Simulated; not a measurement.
**The I–V curve of a NbC/WS2/TaN junction**

What current flows through NbC/WS2/TaN, and is the curve linear and symmetric? The lower electrode is NbC rock salt(111), the upper one TaN rock salt(111); the barrier is WS2 2H layers (two layers in the relaxed core). In the first transport cell, after relaxation, the nearest pair of electrode and barrier is C–S at 3.21 Å, at a slant, too long for a bond, at the lower face and Ta–S at 2.47 Å, along the normal, at the upper one. A gap without bonds adds to the barrier. All share a net of side 3.182 Å, which strains the lower electrode by +0.0 %, the upper one by +1.8 % and the barrier by +0.4 %, against typed lattice constants near PBE's. The first steps treat the bulk electrodes alone.

Calculated with an electronic-structure code; PBE+D3(BJ) DFT, plane waves, PAW files, in the first sound run; inputs show where later runs differ.

## Step 1: Starting point

Symmetry: Fm-3m, No. 225, cubic system. The conventional cell has a = 4.500 Å, b = 4.500 Å, c = 4.500 Å, α = 90.00°, β = 90.00°, γ = 90.00°. Nearest to Nb lie 6 C at 2.25 Å. Nearest to C lie 6 Nb at 2.25 Å. Farther neighbours are not listed.

Coordinates:

```cif
data_structure
_symmetry_space_group_name_H-M 'Fm-3m'
_symmetry_Int_Tables_number 225
_cell_length_a 4.5000
_cell_length_b 4.5000
_cell_length_c 4.5000
_cell_angle_alpha 90.000
_cell_angle_beta 90.000
_cell_angle_gamma 90.000
_cell_volume 91.13
loop_
_atom_site_label
_atom_site_type_symbol
_atom_site_symmetry_multiplicity
_atom_site_Wyckoff_symbol
_atom_site_fract_x
_atom_site_fract_y
_atom_site_fract_z
_atom_site_occupancy
Nb1 Nb 4 a 0.00000 0.00000 0.00000 1
C1 C 4 b 0.00000 0.00000 0.50000 1
```

## Step 2: Layer spacing of the electrode, electrode NbC rock salt(111)

The electrode is held to the junction's net and relaxed along the normal; its spacing is used for the ideal lead layers.

Contents of input.yaml:

```yaml
crystal:
  lattice:
    - [3.182, 0.0, 0.0]
    - [-1.591, 2.7556928348, 0.0]
    - [0.0, 0.0, 7.7941952248]
  atoms:
    - { symbol: Nb, position: [0.0, 0.0, 0.0] }
    - { symbol: C, position: [0.3333333333, 0.6666666667, 0.1666666667] }
    - { symbol: Nb, position: [0.6666666667, 0.3333333333, 0.3333333333] }
    - { symbol: C, position: [0.0, 0.0, 0.5] }
    - { symbol: Nb, position: [0.3333333333, 0.6666666667, 0.6666666667] }
    - { symbol: C, position: [0.6666666667, 0.3333333333, 0.8333333333] }
kpoints:
  mp_grid: { grid: [12, 12, 4] }
scf:
  occupations: { method: fermi_dirac, width: 0.1 }
  max_iter: 150
hamiltonian:
  xc: pbe
  dispersion: d3bj
relax:
  f_tol: 0.01
  max_steps: 40
  cell: { fix: [a, b, angles] }
```

Run with:

```console
> dft run input.yaml --threads 4 --pin off --max-ram 16384MiB --backend cpu --events-out ev --progress --plain --runs-dir out
```

Numbers of over 12 decimals in the logs are rounded to 6 here.

The log of the run:

```text
Engine: dft, aarch64-unknown-linux-gnu
Pseudopotentials: kind: paw
Pseudopotential: Nb, paw, valence charge 13, recommended cutoff 420 eV (normal), Nb.paw
Pseudopotential: C, paw, valence charge 4, recommended cutoff 420 eV (normal), C.paw
Functional definition: PBE
  parameter kappa = 0.804
  parameter beta = 0.066725
  exchange = pbe_x(kappa = kappa, mu = beta*pi^2/3)
  correlation = pbe_c(beta = beta)
Crystal: 6 atoms, lattice volume = 68.344 Å³
Basis set: ecut = 420 eV, 1359 PW (Γ), exchange–correlation on 48×48×108 points (8 copies of the dense FFT grid, shifted against one another)
Bands: 32, of which v1, the nominal top of the filled ones, is band 26 counted from 1 (25 counted from 0)
Symmetry: 36 space group operations
k-points: 69 of 576
Non-local potential: Nb, projectors of the file, l = 0: 3, l = 1: 2, l = 2: 2, l = 3: 1
Non-local potential: C, projectors of the file, l = 0: 2, l = 1: 2, l = 2: 1
PAW form: soft (Blöchl's): semilocal exchange-correlation on the pseudo side does not see the compensation charge
PAW one-centre angular grid: Nb, 590 points (default); XC on 64 Gauss nodes
PAW one-centre angular grid: C, 110 points (default); XC on 64 Gauss nodes
Initial density: superposition of atomic densities (neutral atoms: chi_scale 0, normalization atom), corrected by the library's trained network
Initial wavefunctions: pseudopotential atomic-orbital guess
Functional: x = pbe(κ = 0.804, μ = 0.219515), c = pbe(β = 0.066725)
SCF iter   1: F=—  HF=-14415.857578 eV  |F-HF|=—  |Δ(HF+E_count)|=         —  Δρ=4.45e-3  dr2=1.72e-2  ethr=1.77e-3  ⟨swp⟩=5.0  Hψ=8907  notcnv=0
preconditioner: auto → Kerker (q_TF=auto, 2.598 Å⁻¹)  [metal: Δε(μ)=0.003 eV  Ē_g=7.433 eV  σ=0.100 eV  W_gap=0.01  n_scr=24 (ndim 8)  ℏωp=23.3 eV  f_vac=0.000  D(μ)=2.22/eV (n_scr^D=24)]
SCF iter   2: F=—  HF=-14415.852987 eV  |F-HF|=—  |Δ(HF+E_count)|=   4.59e-3  Δρ=1.10e-3  dr2=5.20e-4  ethr=3.38e-5  ⟨swp⟩=2.1  Hψ=3340  notcnv=0
SCF iter   3: F=—  HF=-14415.853037 eV  |F-HF|=—  |Δ(HF+E_count)|=   4.92e-5  Δρ=5.28e-4  dr2=8.24e-5  ethr=1.02e-6  ⟨swp⟩=2.0  Hψ=2805  notcnv=0
SCF iter   4: F=—  HF=-14415.853126 eV  |F-HF|=—  |Δ(HF+E_count)|=   8.92e-5  Δρ=7.30e-5  dr2=2.35e-6  ethr=1.61e-7  ⟨swp⟩=2.9  Hψ=3810  notcnv=0
iter 5 did not close the SCF: its close was put off for the readings that it lacked (scf_convergence_deferred on its scf_iter line)
SCF iter   5: F=-14415.853127 eV  HF=-14415.853127 eV  |F-HF|=2.37e-9  |Δ(HF+E_count)|=   1.25e-6  Δρ=1.39e-5  dr2=6.54e-8  ethr=4.62e-9  ⟨swp⟩=2.2  Hψ=3046  notcnv=0
SCF iter   6: F=-14415.853127 eV  HF=-14415.853127 eV  |F-HF|=2.28e-9  |Δ(HF+E_count)|=   9.16e-9  Δρ=2.52e-6  dr2=4.92e-9  ethr=1.28e-10  ⟨swp⟩=1.4  Hψ=7033  notcnv=0
SCF 1 converged in 6 iterations: F = -14415.853127 eV  dr2 = 4.92e-9
  greatest PAW one-centre occupation: 0.998 electrons in one spin orbital (limit 2), on the Nb atom at site 4 (counted from 0), in its partial waves of l = 0
relax step   1: F+E_penalty+E_count = -14415.85312714 eV  Δ(F+E_penalty+E_count) = +0.000e0 eV  max|allowed force component| = 4.586e-26 eV/Å  Δτ_max = 0.0000 Å  P = -9.842 GPa  Ω = 68.344 Å³  fix = [a, b, alpha, beta, gamma]  reactions: a -9.780, b -9.780 GPa  (6 SCF iters, dr2 threshold 1.00e-7 eV, accepted)
Crystal: 6 atoms, lattice volume = 65.660 Å³
Basis set: ecut = 420 eV, 1321 PW (Γ), exchange–correlation on 48×48×108 points (8 copies of the dense FFT grid, shifted against one another)
Initial density: handed on by an earlier stage of this run
Initial wavefunctions: those handed on with the density
iter 1 solved again at ethr=1.41e-4 eV; its pass at ethr=3.10e-3 eV (dr2=7.20e-2 eV) is discarded
SCF iter   1: F=—  HF=-14415.866566 eV  |F-HF|=—  |Δ(HF+E_count)|=         —  Δρ=9.75e-3  dr2=7.52e-2  ethr=1.41e-4  ⟨swp⟩=1.3  Hψ=12105  notcnv=0
preconditioner: auto → Kerker (q_TF=auto, 2.616 Å⁻¹)  [metal: Δε(μ)=0.009 eV  Ē_g=7.672 eV  σ=0.100 eV  W_gap=0.02  n_scr=24 (ndim 8)  ℏωp=23.8 eV  f_vac=0.000  D(μ)=2.09/eV (n_scr^D=10)]
SCF iter   2: F=—  HF=-14415.850362 eV  |F-HF|=—  |Δ(HF+E_count)|=   1.62e-2  Δρ=2.57e-3  dr2=3.07e-3  ethr=1.41e-4  ⟨swp⟩=2.0  Hψ=3086  notcnv=0
SCF iter   3: F=—  HF=-14415.849966 eV  |F-HF|=—  |Δ(HF+E_count)|=   3.96e-4  Δρ=1.17e-3  dr2=5.27e-4  ethr=6.01e-6  ⟨swp⟩=2.1  Hψ=2845  notcnv=0
SCF iter   4: F=—  HF=-14415.849917 eV  |F-HF|=—  |Δ(HF+E_count)|=   4.91e-5  Δρ=1.47e-4  dr2=9.55e-6  ethr=1.03e-6  ⟨swp⟩=2.6  Hψ=3908  notcnv=0
SCF iter   5: F=-14415.849919 eV  HF=-14415.849919 eV  |F-HF|=1.04e-8  |Δ(HF+E_count)|=   1.81e-6  Δρ=2.11e-5  dr2=2.26e-7  ethr=1.18e-9  ⟨swp⟩=4.7  Hψ=7541  notcnv=0
SCF 2 converged in 5 iterations: F = -14415.849919 eV  dr2 = 2.26e-7
relax step   2: F+E_penalty+E_count = -14415.84991901 eV  Δ(F+E_penalty+E_count) = +3.208e-3 eV  max|allowed force component| = 1.272e-25 eV/Å  Δτ_max = 0.0000 Å  P = +2.201 GPa  Ω = 65.660 Å³  energy of the carried Pulay correction = +3.919e-3 eV  fix = [a, b, alpha, beta, gamma]  (5 SCF iters, dr2 threshold 6.00e-7 eV, rejected (line search))
Crystal: 6 atoms, lattice volume = 67.089 Å³
iter 1 solved again at ethr=4.07e-5 eV; its pass at ethr=3.10e-3 eV (dr2=2.07e-2 eV) is discarded
SCF iter   1: F=—  HF=-14415.901071 eV  |F-HF|=—  |Δ(HF+E_count)|=         —  Δρ=5.31e-3  dr2=2.31e-2  ethr=4.07e-5  ⟨swp⟩=1.3  Hψ=11446  notcnv=0
preconditioner: auto → Kerker (q_TF=auto, 2.606 Å⁻¹)  [metal: Δε(μ)=0.021 eV  Ē_g=7.492 eV  σ=0.100 eV  W_gap=0.05  n_scr=24 (ndim 8)  ℏωp=23.6 eV  f_vac=0.000  D(μ)=2.15/eV (n_scr^D=10)]
SCF iter   2: F=—  HF=-14415.896153 eV  |F-HF|=—  |Δ(HF+E_count)|=   4.92e-3  Δρ=1.39e-3  dr2=9.02e-4  ethr=4.07e-5  ⟨swp⟩=2.0  Hψ=3098  notcnv=0
SCF iter   3: F=—  HF=-14415.896041 eV  |F-HF|=—  |Δ(HF+E_count)|=   1.12e-4  Δρ=6.48e-4  dr2=1.69e-4  ethr=1.77e-6  ⟨swp⟩=2.2  Hψ=2888  notcnv=0
SCF iter   4: F=—  HF=-14415.896026 eV  |F-HF|=—  |Δ(HF+E_count)|=   1.56e-5  Δρ=8.33e-5  dr2=3.01e-6  ethr=3.31e-7  ⟨swp⟩=2.8  Hψ=4017  notcnv=0
SCF iter   5: F=—  HF=-14415.896040 eV  |F-HF|=—  |Δ(HF+E_count)|=   1.42e-5  Δρ=9.58e-6  dr2=3.69e-8  ethr=5.89e-9  ⟨swp⟩=2.5  Hψ=3618  notcnv=0
SCF iter   6: F=—  HF=-14415.896040 eV  |F-HF|=—  |Δ(HF+E_count)|=   1.83e-8  Δρ=2.36e-6  dr2=2.73e-9  ethr=7.23e-11  ⟨swp⟩=2.1  Hψ=3891  notcnv=0
SCF iter   7: F=—  HF=-14415.896040 eV  |F-HF|=—  |Δ(HF+E_count)|=  7.13e-10  Δρ=4.08e-7  dr2=6.37e-11  ethr=5.34e-12  ⟨swp⟩=2.2  Hψ=2931  notcnv=0
SCF iter   8: F=-14415.896040 eV  HF=-14415.896040 eV  |F-HF|=1.82e-12  |Δ(HF+E_count)|=  3.82e-11  Δρ=5.25e-8  dr2=1.15e-12  ethr=1.00e-12  ⟨swp⟩=3.9  Hψ=6512  notcnv=0
SCF 3 converged in 8 iterations: F = -14415.896040 eV  dr2 = 1.15e-12
relax step   3: F+E_penalty+E_count = -14415.89603992 eV  Δ(F+E_penalty+E_count) = -4.291e-2 eV  max|allowed force component| = 5.044e-27 eV/Å  Δτ_max = 0.0000 Å  P = -4.536 GPa  Ω = 67.089 Å³  energy of the carried Pulay correction = +1.813e-3 eV  fix = [a, b, alpha, beta, gamma]  reactions: a -6.604, b -6.604 GPa  (8 SCF iters, accepted)
[...]
relax step   4: F+E_penalty+E_count = -14415.89617567 eV  Δ(F+E_penalty+E_count) = -1.357e-4 eV  max|allowed force component| = 2.401e-26 eV/Å  Δτ_max = 0.0000 Å  P = -4.316 GPa  Ω = 67.040 Å³  energy of the carried Pulay correction = +1.885e-3 eV  fix = [a, b, alpha, beta, gamma]  reactions: a -6.470, b -6.470 GPa  (3 SCF iters, dr2 threshold 4.03e-7 eV, accepted)
[...]
relax step   5: F+E_penalty+E_count = -14415.89453428 eV  Δ(F+E_penalty+E_count) = +1.641e-3 eV  max|allowed force component| = 2.705e-26 eV/Å  Δτ_max = 0.0000 Å  P = -4.342 GPa  Ω = 67.040 Å³  fix = [a, b, alpha, beta, gamma]  reactions: a -6.482, b -6.482 GPa  stress off target by 6.14e-2 GPa on what of the cell is left free  SCF on the basis re-selected at this cell (its energy is not comparable with the rows above)  (5 SCF iters)
[...]
relax step   6: F+E_penalty+E_count = -14415.89454749 eV  Δ(F+E_penalty+E_count) = -1.321e-5 eV  max|allowed force component| = 2.646e-26 eV/Å  Δτ_max = 0.0000 Å  P = -4.307 GPa  Ω = 67.032 Å³  energy of the carried Pulay correction = +1.173e-5 eV  fix = [a, b, alpha, beta, gamma]  reactions: a -6.461, b -6.461 GPa  (3 SCF iters, dr2 threshold 9.42e-9 eV, accepted)
iter 1 solved again at ethr=3.45e-8 eV; its pass at ethr=3.10e-3 eV (dr2=1.76e-5 eV) is discarded
SCF iter   1: F=—  HF=-14415.894524 eV  |F-HF|=—  |Δ(HF+E_count)|=         —  Δρ=3.50e-6  dr2=4.85e-9  ethr=3.45e-8  ⟨swp⟩=3.0  Hψ=15002  notcnv=0
SCF iter   2: F=—  HF=-14415.894536 eV  |F-HF|=—  |Δ(HF+E_count)|=   1.21e-5  Δρ=2.00e-6  dr2=1.64e-9  ethr=9.51e-12  ⟨swp⟩=2.6  Hψ=4157  notcnv=0
SCF iter   3: F=-14415.894536 eV  HF=-14415.894536 eV  |F-HF|=7.28e-12  |Δ(HF+E_count)|=  1.18e-10  Δρ=3.92e-7  dr2=5.65e-11  ethr=1.00e-12  ⟨swp⟩=2.9  Hψ=8840  notcnv=0
SCF 7 converged in 3 iterations: F = -14415.894536 eV  dr2 = 5.65e-11
relax step   7: F+E_penalty+E_count = -14415.89453638 eV  Δ(F+E_penalty+E_count) = +1.111e-5 eV  max|allowed force component| = 1.430e-26 eV/Å  Δτ_max = 0.0000 Å  P = -4.307 GPa  Ω = 67.032 Å³  fix = [a, b, alpha, beta, gamma]  reactions: a -6.461, b -6.461 GPa  stress off target by 1.25e-4 GPa on what of the cell is left free  SCF on the basis re-selected at this cell (its energy is not comparable with the rows above)  (3 SCF iters)
basis re-selected at this cell: Δ(F+E_penalty+E_count) = +1.111e-5 eV, ΔP = +0.000 GPa vs the last step (what re-selecting the basis moved, of the pressure what is left beyond the Pulay correction that the steps carried, after the strain that the cell walked since its last selection, with what the two solves' SCF thresholds leave and, on support functions, any second-order correction that the steps lacked; it is no m [...]
SCF converged after 3 iterations
Free energy (F): -14415.894536 eV
Harris-Foulkes:  -14415.894536 eV  (|F-HF|=7.28e-12)
Internal energy: -14415.823140 eV  (E = F + TS)
E sigma→0 (E₀):  -14415.858838 eV
Entropy (-TS):   -0.071397 eV (-11.899 meV/atom)
Fermi energy:    18.786778 eV
--- Per-component energies (eV) ---
  E_band       = -99.567837
  E_kinetic    = 1453.967871
  E_local      = -2103.605623  (includes V_loc(G=0)·N_el)
  E_nonlocal   = 431.472892
  E_hartree    = 640.139696
  E_xc         = -675.705979
  E_vxc        = -824.234122  (∫ρ·V_xc dr)
  E_paw        = -9514.010692  (= ΣΔE_a)
  E_vpaw       = -337.448128  (= ΣTr[D̂ρ^β])
  E_aug_tail   = 0.000047  (compensation charges beyond the density's cutoff)
  E_ewald      = -4645.147121
  E_disp       = -2.934230  (pairwise vdW)
  E_smearing   = -0.071397  (= −TS)
  E_closure    = -0.000000  (closes the sum)
  Σ components = -14415.894536   (vs F -14415.894536, Δ=0.00e0)
--- Forces (eV/Å), atoms counted from 1 ---
  atom   1  Nb     0.00000000     0.00000000     0.00000000
  atom   2  C      0.00000000     0.00000000     0.00000000
  atom   3  Nb     0.00000000     0.00000000    -0.00000000
  atom   4  C      0.00000000     0.00000000     0.00000000
  atom   5  Nb     0.00000000     0.00000000     0.00000000
  atom   6  C     -0.00000000     0.00000000    -0.00000000
  max |Σ_I F_I| component: 1.98e-26 eV/Å
--- Stress (GPa, compression-positive) ---
       -6.460762       0.000000      -0.000000
       -0.000000      -6.460762      -0.000000
       -0.000000      -0.000000       0.000125
  P = ⅓ Tr σ = -4.3071 GPa (-43.071 kbar)
--- Relaxed structure (5 steps of the walk, 4 accepted, 2 SCFs on fresh bases) ---
  F+E_penalty+E_count = -14415.89453638 eV   max|allowed force component| = 1.430e-26 eV/Å   (the final SCF, on the basis selected at the relaxed cell)
  cell:  # Å, volume = 67.0318 Å³
    - [3.182000, 0, 0]
    - [-1.591000, 2.755693, 0]
    - [0, 0, 7.644511]
  atoms:
    - { symbol: Nb, position: [0, 0, 0] }
    - { symbol: C, position: [0.333333, 0.666667, 0.166667] }
    - { symbol: Nb, position: [0.666667, 0.333333, 0.333333] }
    - { symbol: C, position: [0, 0, 0.5] }
    - { symbol: Nb, position: [0.333333, 0.666667, 0.666667] }
    - { symbol: C, position: [0.666667, 0.333333, 0.833333] }
```

Wall time 12 s (4 threads of Arm Neoverse V1, shared host); peak memory 0.45 GiB; 44 s of CPU time.

The steps of the relaxation:

```tsv
step	energy less that of the first step (eV)	largest force component (eV/Å)	pressure (GPa)	volume (Å³)
1	0.0000	0.0000	-9.84	68.34
2	0.0032	0.0000	2.20	65.66
3	-0.0429	0.0000	-4.54	67.09
4	-0.0430	0.0000	-4.32	67.04
5*	-0.0414	0.0000	-4.34	67.04
6	-0.0414	0.0000	-4.31	67.03
7*	-0.0414	0.0000	-4.31	67.03
```

Relaxation steps marked * repeat the geometry before them on a plane-wave basis chosen anew for their cell, so energy and pressure can jump there. Relaxation step 2 was tried and not accepted.

Forces are held to the 36 operations that the run works with; a distortion that breaks them can't arise in this run.

```tsv
cell as run	before	after	change
a (Å)	3.182	3.182	-0.0 %
b (Å)	3.182	3.182	-0.0 %
c (Å)	7.794	7.645	-1.9 %
volume (Å³/atom)	11.39	11.17	-1.9 %
```

The relaxed structure:

```cif
data_structure
_symmetry_space_group_name_H-M 'P 1'
_symmetry_Int_Tables_number 1
_cell_length_a 3.1820
_cell_length_b 3.1820
_cell_length_c 7.6445
_cell_angle_alpha 90.000
_cell_angle_beta 90.000
_cell_angle_gamma 120.000
_cell_volume 67.03
loop_
_atom_site_label
_atom_site_type_symbol
_atom_site_fract_x
_atom_site_fract_y
_atom_site_fract_z
_atom_site_occupancy
Nb1 Nb 0.00000 0.00000 0.00000 1
C2 C 0.33333 0.66667 0.16667 1
Nb3 Nb 0.66667 0.33333 0.33333 1
C4 C 0.00000 0.00000 0.50000 1
Nb5 Nb 0.33333 0.66667 0.66667 1
C6 C 0.66667 0.33333 0.83333 1
```

Numbers from this step:

* free energy: -14415.8945 eV
* Fermi energy: 18.79 eV
* pressure: -4.307 GPa

(Continued in part 2 of 6.)

[Logs are printed without paths, hosts, clocks, repeated set-up lines and the standing remarks that a program may print on its own settings, such as how far it seeks lower states.]

[Hosts, paths, dates, database ids (printed as entryN), source tags and the programs' standing remarks are cut or masked in the printed files.]
